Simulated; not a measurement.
# From PBE to G0W0: PtSe2/PtSe2 (1T bilayer), part 2 of 2

How far does one-shot GW move the PBE gap of PtSe2/PtSe2 (1T bilayer)?

PBE, then G0W0 on it, plane waves, PAW. Known limits of the many-body steps: finite bands, screening cutoff and k mesh; no spin-orbit coupling in G0W0; no spin polarisation.

So far. Step 2 (Relaxation): The program's warnings for this run: band table not solved further. Step 3 (Bands along the symmetry lines): Over mesh and path the gap is 0.837 eV, from k = (0.100, 0.100, 0.000) to k = (0.250, 0.000, 0.000). The least direct gap found is 1.022 eV, at k = (0.200, 0.000, 0.000). On the 6×6×1 mesh alone the same run gives 1.198 eV, so that mesh misses an edge of PBE: 1.198 − 0.837 = +0.361 eV.

### Step 4. G0W0 on the 6×6×1 mesh

G0W0 replaces the xc potential by a self-energy built once from the orbitals of the start. Levels are corrected in the window of bands that the input names, at points of the mesh.

This step: G0W0 on PBE, plane waves, PAW; PAW set soft_1.

input.yaml reads:

```yaml
crystal:
  lattice:
    - [3.7100968626, 0.0, 0.0]
    - [-1.8550484313, 3.2130381335, 0.0]
    - [0.0, 0.0, 40.9]
  atoms:
    - { symbol: Pt, position: [0.0, 0.0, 0.4244018196] }
    - { symbol: Se, position: [0.3333333333, 0.6666666667, 0.4566401217] }
    - { symbol: Se, position: [0.6666666667, 0.3333333333, 0.3920649557] }
    - { symbol: Pt, position: [0.6666666667, 0.3333333333, 0.5755981804] }
    - { symbol: Se, position: [0.0, 0.0, 0.6079350443] }
    - { symbol: Se, position: [0.3333333333, 0.6666666667, 0.5433598783] }
  periodic: [true, true, false]
kpoints:
  mp_grid: { grid: [6, 6, 1] }
hamiltonian:
  xc: pbe
  pseudopotentials: { kind: paw, paw: { folder: soft_1 } }
scf:
  occupations: { method: fixed }
  convergence: { dr2_threshold: 1.0e-10 }
gw:
  n_empty_bands: 792
  ecut_chi: 80.0
  qp_bands: [v2, c2]
  qp_kpoints: band_edges
  screening: { model: contour_deformation }
```

On the command line:

```sh
> dft run input.yaml --threads 3 --pin off --max-ram 92160MiB --backend cuda --events-out ev --progress --plain --runs-dir out --devices 1 --max-vram 13GiB
```

Numbers of over 12 decimals in the logs are rounded to 6 here.

What it wrote:

```text
GPUs: using 1 of 1 available (devices: 1).
[...]
GPU FFT provider: cuFFT
GPU libraries: cuBLAS 13.8.2, cuFFT 12.4.0, cuSOLVER 12.3.4
Crystal: 6 atoms, lattice volume = 487.556 Å³
Basis set: ecut = 420 eV, 9557 PW (Γ)
Bands: 60, of which v1, the nominal top of the filled ones, is band 50 counted from 1 (49 counted from 0)
Symmetry: 12 space group operations
[...]
k-points: 7 of 36
[...]
GPU buffer pool allocated for 180000 grid points (all kernels)
[...]
SCF iter   1: F=—  HF=-46929.686669 eV  |F-HF|=—  |Δ(HF+E_count)|=         —  Δρ=4.07e-2  dr2=8.87e0  ethr=3.10e-3  ⟨swp⟩=6.1  Hψ=1546  notcnv=0  defer=51
[...]
SCF iter  14: F=-46928.081269 eV  HF=-46928.081269 eV  |F-HF|=1.75e-10  |Δ(HF+E_count)|=  4.37e-11  Δρ=3.08e-8  dr2=8.11e-12  ethr=1.00e-12  ⟨swp⟩=21.0  Hψ=2305  notcnv=0
SCF 1 converged in 14 iterations: F = -46928.081269 eV  dr2 = 8.11e-12
[...]
the band table was solved once the SCF had ended and its energy, with any forces and stress, was formed, with the checks that follow a solve (2111 applications of the Hamiltonian). They found nothing against the state; the energy, forces and stress were not computed again (output.eigenvalues in the input reference)
[...]
G₀W₀ screening: q 1/7
[... further progress lines ...]
SCF converged after 14 iterations
Free energy (F): -46928.081269 eV
[...]
Internal energy: -46928.081269 eV  (E = F + TS)
E sigma→0 (E₀):  -46928.081269 eV
Fermi energy:    -5.332223 eV
[...]
--- Band table (eV; the first three rows and the last of 7) ---
  k-point 0: bands = [... 46 lower, -5.7245, -5.7245, -5.6521, -5.6521, -2.7714, -2.7714, -2.6577, -2.6577, ... 6 higher]
  k-point 1: bands = [... 46 lower, -5.8764, -5.7880, -5.7205, -5.3322, -4.1345, -3.9058, -3.0935, -2.9769, ... 6 higher]
  k-point 2: bands = [... 46 lower, -6.5457, -6.4917, -6.4702, -6.0691, -4.0879, -3.5743, -3.1565, -3.0185, ... 6 higher]
  k-point 6: bands = [... 46 lower, -6.8705, -6.6561, -6.6561, -6.4393, -4.0798, -3.9105, -3.9105, -3.6649, ... 6 higher]
  ° read free of the cell's end (the report's vacuum.weakly_bound_levels)
--- G₀W₀: contour deformation, 7 samples at zero and on the imaginary axis and 1 off it, 36 q-points, 792 empty bands' worth ---
  eigenvalues of the whole cell's RPA ε∞ on this k-mesh (on a slab, of 1 + 4πα/V) = 1.2456, 5.8776, 5.8776; static W/v taken at q = 0 is 0.339095
  bands read: the sum over 842 bands ends inside a degenerate multiplet in 1 slot, whose members it reads at an even weight; the widest, k=0: bands 842 to 843 (counted from 1) at 1/2 each
  gw.qp_kpoints: band_edges: 6 of 7 stored k-points solved, in 1 pass; an edge of the gap read off the rows below is read off those points alone
    valence top: of the k-points left out ik 3 came nearest to being solved in a further pass, in band 50 (counted from 1, as in the quasiparticle table): it holds the edge there only if its correction is more favourable than any solved in that band by at least 1.575 eV; those differ by 0.029 eV
    conduction bottom: of the k-points left out ik 3 came nearest to being solved in a further pass, in band 51 (counted from 1, as in the quasiparticle table): it holds the edge there only if its correction is more favourable than any solved in that band by at least 0.716 eV; those differ by 0.068 eV
    ik  band        ε_KS         Σx   Σc(E_QP)       V_xc       Z   E_QP_lin       E_QP  E_QP is
     0    49     -5.6521   -17.7007     1.2738   -16.1361  0.7145    -5.9463    -5.9429  root
     0    50     -5.6521   -17.7007     1.2738   -16.1361  0.7145    -5.9463    -5.9429  root
     0    51     -2.7714   -16.9204    -3.0586   -20.4120  0.6842    -2.3256    -2.3384  root
     0    52     -2.7714   -16.9204    -3.0586   -20.4120  0.6842    -2.3256    -2.3384  root
     1    49     -5.7205   -19.4901     1.6938   -17.5047  0.7142    -6.0155    -6.0121  root
     1    50     -5.3322   -18.7223     1.4447   -17.0040  0.7141    -5.6084    -5.6057  root
     1    51     -4.1345   -16.1023    -2.5129   -18.9801  0.7238    -3.7647    -3.7696  root
     1    52     -3.9058   -16.2163    -2.6889   -19.3060  0.7180    -3.4981    -3.5050  root
     2    49     -6.4702   -20.7777     2.4843   -17.9687  0.6885    -6.7996    -6.7948  root
     2    50     -6.0691   -20.7133     2.1813   -18.2413  0.7020    -6.3639    -6.3598  root
     2    51     -4.0879   -16.5180    -2.6521   -19.5530  0.7190    -3.6995    -3.7051  root
     2    52     -3.5743   -16.4327    -2.8692   -19.7018  0.7034    -3.1654    -3.1744  root
     4    49     -5.8964   -20.1840     2.0957   -17.7692  0.7052    -6.2202    -6.2155  root
     4    50     -5.5115   -19.6298     1.6830   -17.6708  0.7133    -5.7903    -5.7874  root
     4    51     -4.0714   -15.5972    -2.7529   -18.7179  0.7206    -3.6985    -3.7037  root
     4    52     -3.9686   -15.3663    -2.8133   -18.5623  0.7174    -3.5799    -3.5860  root
     5    49     -6.4041   -22.6225     2.7937   -19.5175  0.6945    -6.7203    -6.7153  root
     5    50     -6.2098   -22.3270     2.5497   -19.4884  0.7014    -6.5030    -6.4988  root
     5    51     -4.0079   -15.8150    -2.7642   -18.9560  0.7170    -3.6254    -3.6311  root
     5    52     -3.8567   -15.8192    -2.8733   -19.0846  0.7118    -3.4578    -3.4647  root
     6    49     -6.6561   -25.2111     3.4707   -21.4452  0.6862    -6.9561    -6.9513  root
     6    50     -6.4393   -24.9034     3.1694   -21.4719  0.6945    -6.7046    -6.7014  root
     6    51     -4.0798   -16.3367    -2.9059   -19.6632  0.7150    -3.6520    -3.6593  root
     6    52     -3.9105   -15.7819    -2.9969   -19.1786  0.7118    -3.5038    -3.5108  root
```

It took 94 s on 1 × NVIDIA H100 80GB HBM3 (shared by 6 runs) with 3 threads of AMD EPYC 7R13 (Zen 3), shared host; peak memory 3.1 GiB.

Numbers from this step:

```yaml
bands_summed: 842
plane_waves_in_the_screening_matrix: 809
q_points_in_the_mesh: 36
g0w0_gap_over_the_corrected_points: 1.836 eV
k_of_the_valence_top: 0, 0.1667, 0
k_of_the_conduction_bottom: 0, 0.1667, 0
starting_gap_on_the_mesh: 1.198 eV
z_at_the_valence_top: 0.7141
z_at_the_conduction_bottom: 0.7238
least_direct_g0w0_gap_over_the_corrected_points: 1.836 eV
```

Over 6 of 7 irreducible mesh points the G0W0 gap is 1.836 eV, direct, at k = (0.000, 0.167, 0.000). The PBE gap of this run on the mesh is 1.198 eV. The two states that bound the G0W0 gap lie that far apart at the start, so the correction of the gap is 1.836 − 1.198 = +0.638 eV.

Labels follow the order of the start: v1 is the top filled band, c1 the lowest empty one; levels that stay degenerate share a row, the window can cut a multiplet, doubted levels are not marked in this list, bands outside the window were not corrected, and the list may be a part of the corrected levels. The levels before and after the correction (eV, zero at the valence-band top of each column):

|  | conduction bottom | valence top |
| --- | --- | --- |
| Kohn-Sham | 1.20 | 0.00 |
| G0W0 | 1.84 | 0.00 |

|  | level | occupation | energy (eV) |
| --- | --- | --- | --- |
| Kohn-Sham | (0 0.167 0) v2 | 2 | -0.388 |
| Kohn-Sham | (0 0.167 0) v1 | 2 | 0.000 |
| Kohn-Sham | (0 0.167 0) c1 | 0 | 1.198 |
| Kohn-Sham | (0 0.167 0) c2 | 0 | 1.426 |
| G0W0 | (0 0.167 0) v2 | 2 | -0.406 |
| G0W0 | (0 0.167 0) v1 | 2 | 0.000 |
| G0W0 | (0 0.167 0) c1 | 0 | 1.836 |
| G0W0 | (0 0.167 0) c2 | 0 | 2.101 |

The parts of the quasiparticle energy for the two states that bound the G0W0 gap, in eV on the run's own scale (QP = start + Σx + Σc − Vxc, with Σc at the quasiparticle energy):

| edge | k | band | start | Σx | Σc | Vxc | Z | QP |
| --- | --- | --- | --- | --- | --- | --- | --- | --- |
| valence top | (0.000, 0.167, 0.000) | 50 | −5.332 | −18.722 | 1.445 | −17.004 | 0.714 | −5.606 |
| conduction bottom | (0.000, 0.167, 0.000) | 51 | −4.135 | −16.102 | −2.513 | −18.980 | 0.724 | −3.770 |

### Step 5. Spin-orbit coupling in PBE

This run has two-component orbitals with spin-orbit coupling.

This step: DFT, PBE with spin-orbit coupling, plane waves, PAW; PAW set soft_1.

Edit input.yaml of step 4 so:

```diff
@@ -15,13 +15,23 @@
   mp_grid: { grid: [6, 6, 1] }
+  band_path:
+    path:
+      - [0.0, 0.0, 0.0]
+      - [0.5, 0.0, 0.0]
+      - [0.3333333333, 0.3333333333, 0.0]
+      - [0.1, 0.1, 0.0]
+      - [0.25, 0.0, 0.0]
+      - [0.2, 0.0, 0.0]
+    npoints: 1
 hamiltonian:
   xc: pbe
-  pseudopotentials: { kind: paw, paw: { folder: soft_1 } }
+  pseudopotentials: { kind: paw_fr, paw: { folder: soft_1 } }
 scf:
-  occupations: { method: fixed }
-  convergence: { dr2_threshold: 1.0e-10 }
-gw:
-  n_empty_bands: 792
-  ecut_chi: 80.0
-  qp_bands: [v2, c2]
-  qp_kpoints: band_edges
-  screening: { model: contour_deformation }
+  occupations: { method: fermi_dirac, width: 0.02 }
+  n_extra_bands: 12
+magnetization:
+  noncollinear: true
+  spin_orbit: true
+output:
+  eigenvalues: true
+  forces: true
+  stress: true
```

What it wrote:

```text
[...]
GPUs: using 1 of 1 available (devices: 1).
[...]
non-collinear run that drives no moment, with spin-orbit: no starting moment large enough to seed its density (crystal.atoms[].spin), no starting occupations that ask for one, no magnetisation constraint and no magnetic field, so the semilocal B_xc is pinned to zero
[...]
GPU FFT provider: cuFFT
GPU libraries: cuBLAS 13.8.2, cuFFT 12.4.0, cuSOLVER 12.3.4
Crystal: 6 atoms, lattice volume = 487.556 Å³
Basis set: ecut = 420 eV, 9557 PW (Γ), exchange–correlation on 50×50×576 points (8 copies of the dense FFT grid, shifted against one another)
Bands: 112, of which v1, the nominal top of the filled ones, is band 100 counted from 1 (99 counted from 0)
Symmetry: 12 space group operations + 12 with time reversal
[...]
k-points: 7 of 36
Projection manifold: j_resolved (fully-relativistic pseudo-atomic orbitals)
[...]
GPU buffer pool allocated for 180000 grid points (all kernels)
[...]
SCF iter   1: F=—  HF=-46999.906212 eV  |F-HF|=—  |Δ(HF+E_count)|=         —  Δρ=4.23e-2  dr2=1.01e1  dr2_m=0.00e0 (ungated)  ethr=3.10e-3  |M|=0.00e0 ∫|m|=0.00e0 μB  |m|>n=0.0e0 m-floor=0.0e0 τ_xc=0.0e0  β_m=0.30  ⟨swp⟩=14.9  Hψ=2606  notcnv=0  defer=2
[...]
spin=Noncollinear: Resta preconditioning applied to the charge; magnetization (m_x, m_y, m_z) channels mix plain (no charge-response kernel on spin).
[...]
Absolute magnetization: 0.0000 μB (∫|m|)
  site 0: m = (+0.0000, +0.0000, +0.0000) μB, |m| = 0.0000 μB  (R = 1.04 Å)
  site 1: m = (+0.0000, +0.0000, +0.0000) μB, |m| = 0.0000 μB  (R = 1.04 Å)
  site 2: m = (+0.0000, +0.0000, +0.0000) μB, |m| = 0.0000 μB  (R = 1.04 Å)
  site 3: m = (+0.0000, +0.0000, +0.0000) μB, |m| = 0.0000 μB  (R = 1.04 Å)
  site 4: m = (+0.0000, +0.0000, +0.0000) μB, |m| = 0.0000 μB  (R = 1.04 Å)
  site 5: m = (+0.0000, +0.0000, +0.0000) μB, |m| = 0.0000 μB  (R = 1.04 Å)
Free energy (F): -46998.056330 eV
[...]
Internal energy: -46998.056330 eV  (E = F + TS)
E sigma→0 (E₀):  -46998.056330 eV
Fermi energy:    -4.701533 eV
[...]
--- Forces (eV/Å), atoms counted from 1 ---
  atom   1  Pt    -0.00000000    -0.00000000    -0.06530584
  atom   2  Se     0.00000000    -0.00000000    -0.00223589
  atom   3  Se    -0.00000000     0.00000000    -0.10768150
  atom   4  Pt     0.00000000     0.00000000     0.06530584
  atom   5  Se     0.00000000    -0.00000000     0.10768150
  atom   6  Se    -0.00000000     0.00000000     0.00223589
  max |Σ_I F_I| component: 5.64e-18 eV/Å
--- 2D stress c σ (N/m, compression-positive) ---
        2.930456      -0.000000       0.000000
       -0.000000       2.930456       0.000000
        0.000000       0.000000       0.000000
  P = ½ c Tr σ = 2.9305 N/m
--- Band table (eV; the first three rows and the last of 7) ---
  k-point 0: bands = [... 96 lower, -5.5255, -5.5255, -5.4498, -5.4498, -2.7963, -2.7963, -2.7507, -2.7507, ... 8 higher]
  k-point 1: bands = [... 96 lower, -5.6160, -5.6160, -5.2778, -5.2778, -4.1230, -4.1230, -3.9016, -3.9016, ... 8 higher]
  k-point 2: bands = [... 96 lower, -6.2528, -6.2528, -5.9723, -5.9723, -4.0643, -4.0643, -3.5631, -3.5631, ... 8 higher]
  k-point 6: bands = [... 96 lower, -6.5397, -6.5397, -6.3985, -6.3985, -4.0609, -4.0609, -3.9048, -3.9048, ... 8 higher]
[key lines of the parts left out:]
SCF converged after 11 iterations
Magnetization: |M| = 0.0000 μB,  M = (+0.0000, +0.0000, +0.0000) μB
```

Wall time 12 s (1 × NVIDIA H100 80GB HBM3 (shared by 6 runs) with 3 threads); peak memory 1.3 GiB; 19 s of CPU time.

Numbers from this step:

- gap: 0.8199 eV
- valence top at: k = (0.100, 0.100, 0.000)
- conduction bottom at: k = (0.250, 0.000, 0.000)
- least direct gap: 0.9814 eV
- cell height: 40.9 Å
- thickness between outer atoms: 8.829 Å
- ionisation potential (top face): 5.260 eV
- electron affinity (top face): 4.440 eV

Over mesh and listed points the gap is 0.820 eV, from k = (0.100, 0.100, 0.000) to k = (0.250, 0.000, 0.000). The least direct gap found is 0.981 eV, at k = (0.200, 0.000, 0.000). On the 6×6×1 mesh alone the same run gives 1.155 eV, so that mesh misses an edge of PBE+SOC: 1.155 − 0.820 = +0.335 eV. PBE+SOC against PBE: 0.820 − 0.837 = −0.017 eV, with the same mesh, set of files (read in its fully relativistic form for the spin-orbit run) and cutoff, and both edges at the same k points. The spin-orbit run sees mesh and listed points alone, so its gap is an upper bound: the coupling can move an edge off these points, and the change over the zone, its sign included where it is small, is not known.

### Step 6. The runs together

Each gap is the least one over the points named; times are wall times on shared hosts, not benchmarks. A G0W0 time includes the run's own self-consistent start. Runs with listed points see these and the mesh alone, so an edge that moves elsewhere is missed. Rows marked * are further runs, not shown as steps, whose inputs differ from the G0W0 step on the same start in the columns given; solver thresholds can differ too.

| level | mesh | files, cutoff | bands summed, screening | points | gap (eV) | valence top | conduction bottom | least direct gap (eV) | time |
| --- | --- | --- | --- | --- | --- | --- | --- | --- | --- |
| PBE | 6×6×1 | soft_1 PAW, 420 eV | - | mesh and path | 0.837 | (0.100, 0.100, 0.000) | (0.250, 0.000, 0.000) | 1.022 | 15 s |
| PBE+SOC | 6×6×1 | soft_1 PAW, 420 eV | - | mesh and listed points | 0.820 | (0.100, 0.100, 0.000) | (0.250, 0.000, 0.000) | 0.981 | 12 s |
| G0W0@PBE* | 6×6×1 | soft_1 PAW, 420 eV | 373, 44 eV | 6 of 7 irreducible mesh points | 1.772 | (0.000, 0.167, 0.000) | (0.000, 0.167, 0.000) | 1.772 | 38 s |
| G0W0@PBE | 6×6×1 | soft_1 PAW, 420 eV | 842, 80 eV | 6 of 7 irreducible mesh points | 1.836 | (0.000, 0.167, 0.000) | (0.000, 0.167, 0.000) | 1.836 | 94 s |

### Step 7. Results

```yaml
pbe_gap_over_mesh_and_path: 0.837 eV, from k = (0.100, 0.100, 0.000) to k = (0.250, 0.000, 0.000)
g0w0_pbe_gap_over_6_of_7_irreducible_mesh_points: 1.836 eV, direct, at k = (0.000, 0.167, 0.000)
pbe_soc_gap_over_mesh_and_listed_points: 0.820 eV
gw_settings: 6×6×1 mesh, 792 empty bands, screening to 80 eV, PAW set soft_1 files
known_limits: finite bands, screening cutoff and k mesh; no spin-orbit coupling in G0W0; no spin polarisation
```

In words: Over 6 of 7 irreducible mesh points the G0W0 gap is 1.836 eV, direct, at k = (0.000, 0.167, 0.000). The PBE gap of this run on the mesh is 1.198 eV. The two states that bound the G0W0 gap lie that far apart at the start, so the correction of the gap is 1.836 − 1.198 = +0.638 eV. The valence state moves by −5.606 − (−5.332) = −0.274 eV and the conduction state by −3.770 − (−4.135) = +0.365 eV, on the run's own scale; with 373 bands the edge states move by +0.034 and +0.607 eV, so the split between the edges depends on the bands and cutoff. Over mesh and path, PBE puts the valence top at k = (0.100, 0.100, 0.000) and conduction bottom at k = (0.250, 0.000, 0.000), where no G0W0 correction was computed. The G0W0 gap over the whole zone is therefore not known from this run; at its settings it can only be equal to or under the 1.836 eV found, and no correction is carried over from another point. For the start itself the gap is 0.837 eV over mesh and path and 1.198 eV on the mesh of the G0W0 run. From 373 bands and 44 eV to 842 bands and 80 eV the gap moves by 1.836 − 1.772 = +0.064 eV; bands and screening cutoff rise together, so their parts are not told apart. Two runs can't test a law of convergence, so the limit is not known. PBE+SOC against PBE: 0.820 − 0.837 = −0.017 eV, with the same mesh, set of files (read in its fully relativistic form for the spin-orbit run) and cutoff, and both edges at the same k points. The spin-orbit run sees mesh and listed points alone, so its gap is an upper bound: the coupling can move an edge off these points, and the change over the zone, its sign included where it is small, is not known. What spin-orbit coupling does to the G0W0 levels was not computed, so no sum with the G0W0 gap is formed. The G0W0 runs are scalar-relativistic. The runs have no spin polarisation, and the cell holds Pt; whether a magnetic state lies lower is not shown here. Where d states form a band edge, one-shot GW is known to depend on its start; the orbital character of the edges was not analysed here. No pair of G0W0 runs that differ in the mesh alone is shown (6×6×1 is a supercell whose nearest images lie 22 Å apart), so the error from the mesh is not known here. G0W0 is shown with one set of atomic data (soft_1 PAW), so the error from the files is not known here.

[Paths, hosts, dates, memory and timing lines, banners, echoed tables and standing remarks are left out of the program output.]

[Logs are printed without paths, hosts, clocks, repeated set-up lines and the standing remarks that a program may print on its own settings, such as how far it seeks lower states.]

[Runs of the session that timed out or met a known fault of the program may be left out.]

[Cells called generated may have been cut or substituted from an entry of the Crystallography Open Database or the Materials Project.]

[Hosts, paths, dates, database ids (printed as entryN), source tags and the programs' standing remarks are cut or masked in the printed files.]
